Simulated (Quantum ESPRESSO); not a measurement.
# Mixing energy, solubility limit and spinodal of cubic Sr₁₋ₓBaₓTiO₃ from a regular-solution model

Barium strontium titanate is used in tunable capacitors because its dielectric response can be set through the Sr/Ba ratio. That presumes the two cations stay mixed. The question here is what single interaction parameter describes their mixing energy, whether it predicts a composition left out of the fit, and where it puts the solubility limit and the spinodal at 300 K. This first attempt contains an error in one step, which a check exposes and which is then corrected.

## Free energy of a random mixture

Sr and Ba share one sublattice, and x is the fraction of its sites held by Ba. Let each site have z neighbours on this sublattice, and let an unlike pair cost an energy δ more than the mean of the two like pairs. If the sites are occupied at random, there are z/2 pairs per site, of which a fraction 2x(1 − x) is unlike. The energy above the straight line between the end compounds is then, per mixed site,

ΔH = Ωx(1 − x), with Ω = zδ.

Two approximations have entered: random occupation, and a pair energy that does not depend on composition. Taking only the ideal entropy of mixing, and so neglecting any change in vibrational entropy, gives

ΔG = Ωx(1 − x) + k_BT[x ln x + (1 − x) ln(1 − x)].

Its first two derivatives are

∂ΔG/∂x = Ω(1 − 2x) + k_BT ln[x/(1 − x)]

∂²ΔG/∂x² = −2Ω + k_BT/[x(1 − x)].

The chemical spinodal, which leaves out the strain between regions of different composition, is where the second derivative vanishes, x_s(1 − x_s) = k_BT/2Ω. Its two branches meet at x = ½, at the critical temperature T_c = Ω/2k_B. The binodal, or solubility limit, follows from the common tangent. Since ΔG is symmetric about x = ½, that tangent is horizontal, and the condition is ∂ΔG/∂x = 0.

| quantity | symbol | value | unit | origin |
| --- | --- | --- | --- | --- |
| composition of the withheld cell | x^* | 0.25 | – | imposed in the run |
| temperature of growth, anneal or use | T | 300 | K | chosen condition |

Constants: k_B = 8.6173×10⁻⁵ eV/K.

## The interaction parameter

Two computed alloy cells fix Ω.

Energy above the straight line between the two end compounds, a mixed site, against w = x(1 − x) (computed: Quantum ESPRESSO 7.5, plane waves, GBRV 1.5 ultrasoft potentials, PBEsol, cells and atoms relaxed, 4 mixed sites a cell):

| x | w | ΔH (meV) | w² | w·ΔH |
| --- | --- | --- | --- | --- |
| 0.500 | 0.2500 | 20.4 | 0.062500 | 5.1000 |
| 0.750 | 0.1875 | 14.6 | 0.035156 | 2.7375 |
| sum |  |  | 0.097656 | 7.8375 |

With w = x(1 − x), least squares through the origin gives Ω = Σ(wΔH)/Σw²:

Ω = 7.8375 meV / 0.097656 = 80.26 meV

At the withheld composition, x* = 0.25, the parabola predicts

ΔH* = 80.26 meV × 0.2500 × 0.7500 = 15.0 meV.

## Free energy at 300 K

k_BT = 8.6173×10⁻⁵ eV/K × 300 K × 1000 meV/eV = 25.85 meV

ΔG* = 15.0 meV + 25.85 meV × [0.2500 ln 0.2500 + 0.7500 ln 0.7500] = 0.464 meV

The result is a small difference of two nearly equal terms, and ΔH* has entered it rounded to a tenth of a meV. However exact the logarithms, it therefore means no more than about half a meV. Its sign is not secure either: a fall of that size in ΔH* would reverse it. Whether the alloy tends to separate depends in any case on the shape of ΔG against x, and not on this sign.

## The critical temperature

The gap closes at x = ½, so the energy put into the formula for T_c is the mixing energy of the half-and-half alloy, Ω/4:

T_c = (80.26 meV / 4) / (2 × 8.6173×10⁻⁵ eV/K × 1000 meV/eV) = 116 K

On this value, Sr and Ba would mix in all proportions at 300 K.

## A check of the curvature

At the critical temperature the curvature at x = ½ must be zero. There it equals −2Ω + 4k_BT. The temperature just found corresponds to k_BT = Ω/8, so

∂²ΔG/∂x² = −2Ω + Ω/2 = −3Ω/2.

This is negative: at 116 K the half-and-half alloy is still unstable in this strain-free model, and the model's gap must close at a higher temperature.

The fault lies in the energy inserted. The Ω in T_c = Ω/2k_B comes from the curvature of the parabola, −2Ω, and not from its height at the middle, which is ΔH(½) = Ω/4. Using the height made T_c four times too small. The correct step is

T_c = 80.26 meV / (2 × 8.6173×10⁻⁵ eV/K × 1000 meV/eV) = 466 K.

The curvature at x = ½ now vanishes as it should, and 300 K lies inside the temperature range of the gap.

## Spinodal and solubility limit

Solving the spinodal condition for its Sr-rich root gives

x_s = [1 − √(1 − 2k_BT/Ω)]/2

x_s = [1 − √(1 − 2 × 25.85/80.26)]/2 = [1 − √0.3558]/2 = 0.202.

The binodal condition has no closed solution, but it can be rearranged for iteration:

x → 1/(1 + exp[(Ω/k_BT)(1 − 2x)])

The start is the dilute limit, x = exp(−Ω/k_BT), and the step is repeated until the fourth decimal settles. Starting from small x leads to the outer root and not to the trivial one at x = ½.

Iteration x → 1/(1 + exp[(Ω/k_BT)(1 − 2x)]), from x = exp(−Ω/k_BT) (arithmetic):

| step | x |
| --- | --- |
| 0 | 0.0448 |
| 1 | 0.0559 |
| 2 | 0.0597 |
| 4 | 0.0614 |
| 8 | 0.0617 |

The solubility limit is x_b = 0.0617. By symmetry the Ba-rich branches lie at 1 − x_b and 1 − x_s, about 0.94 and 0.80. All four compositions hold for regions that do not strain one another. Where Sr-rich and Ba-rich regions share an unbroken lattice, their misfit narrows the gap and the spinodal, or closes them altogether.

| step | symbol | value | unit |
| --- | --- | --- | --- |
| interaction parameter | Ω | 80.26 | meV |
| mixing energy there | ΔH^* | 15.0 | meV |
| thermal energy | k_BT | 25.85 | meV |
| free energy of mixing at x* | ΔG^* | 0.464 | meV |
| critical temperature of the miscibility gap | T_c | 466 | K |
| spinodal composition | x_s | 0.202 | – |
| binodal composition (solubility limit) | x_b | 0.0617 | – |

## The withheld composition

| quantity | model | reference value | unit | model less reference |
| --- | --- | --- | --- | --- |
| mixing energy at the withheld composition | 15.0 | 14.8 (a) | meV | +0.20 |

(a) Full calculation of the withheld cell: Quantum ESPRESSO 7.5, plane waves, GBRV 1.5 ultrasoft potentials, PBEsol, cells and atoms relaxed, 4 mixed sites a cell.

The reference is a PBEsol calculation of the withheld cell, at the same level as the fitted cells. The difference is smaller than the scatter of the fitted rows about the parabola, so the two values agree. Since x = 0.25 and x = 0.75 have the same w, what this tests is chiefly the symmetry between the Sr-rich and Ba-rich sides. It does not test PBEsol against experiment, nor the entropy on which the phase boundaries depend.

## How firm the boundaries are

T_c is proportional to Ω, so Ω would have to fall by roughly a third to close the gap at 300 K. The alloy at x = 0.25 lies inside the chemical spinodal by a smaller margin: a fall of about 15% would take it out. Ω carries errors from the functional and from letting one small periodic cell stand for a random alloy. In the four-site cells at x = 0.25 and x = 0.75, for instance, the minority ion has only unlike nearest neighbours, whereas in a random alloy a quarter of them would be like. The agreement at the withheld composition does not reveal such an error, because both cells share it.

Short-range order also matters. For nearest-neighbour pairs on a simple cubic lattice, which is the lattice of the Sr and Ba sites, it lowers T_c by roughly a quarter. The reduction should be smaller here if, as the different sizes of the two ions suggest, much of Ω is long-range strain energy. Short-range order and the errors in Ω could together close the gap, so the gap at 300 K is not firmly established.

For the spinodal, strain weighs more than either. Composition waves form in an unbroken lattice, in bulk as in films. Since Ba widens the lattice, they cost elastic energy, which adds a positive term to ∂²ΔG/∂x². Without that term the curvature at 300 K is −2 × 80.26 + 25.85/0.1875 = −22.7 meV at x = 0.25, and −2 × 80.26 + 4 × 25.85 = −57.1 meV at x = ½. No elastic constants were computed here, but in oxides as stiff as these the term should outweigh both. The alloy at x = 0.25 is then stable against small fluctuations at 300 K, and x_s = 0.202 does not mark the onset of decomposition in a coherent crystal. What the model leaves is a possible tendency to separate into phases that do not strain each other, and these would have to nucleate.

Any such tendency is hardly observable. At 300 K the cations are practically immobile, while ceramics are fired and films grown far above the computed T_c, where the model gives complete miscibility. This accords with the known continuous solid solution, which is then retained on cooling.

## Range of validity

- **Temperature:** The formulas are best well above T_c, where occupation is nearly random. Near and below T_c, short-range order calls for a cluster expansion with Monte Carlo sampling, and vibrational entropy should be added.
- **Structure:** The model describes one cubic phase. At 300 K Ba-rich material is tetragonal and ferroelectric, so the Ba-rich boundary needs a free energy that includes the polar distortion.
- **Films:** The elastic energy of composition waves counts in films as it does in bulk. A layer held coherently to a substrate is also strained as a whole, which changes its mixing energy, and Ω from freely relaxed cells does not include this.
- **Doping:** Sr and Ba carry the same charge. Dopants of another valence, or many vacancies, bring in electrostatic ordering and defect equilibria that a single Ω cannot describe.

Wall times in the study that this comes from, which may hold more runs than are used here (Quantum ESPRESSO's pw.x, cell relaxation and bands at fixed density, PBEsol, 20 atoms, k-mesh 5×5×4, cutoff 680.3 eV), on shared hosts:

| formula | hardware | wall time |
| --- | --- | --- |
| SrTiO3 | 8 MPI ranks of Arm Neoverse N1 | 12 min |
| BaSr3Ti4O12 | 8 MPI ranks of Arm Neoverse V1 | 21 min |
| BaSrTi2O6 | 8 MPI ranks of Arm Neoverse V1 | 15 min |
| Ba3SrTi4O12 | 8 MPI ranks of Arm Neoverse V1 | 21 min |
| BaTiO3 | 8 MPI ranks of Arm Neoverse V1 | 9.8 min |
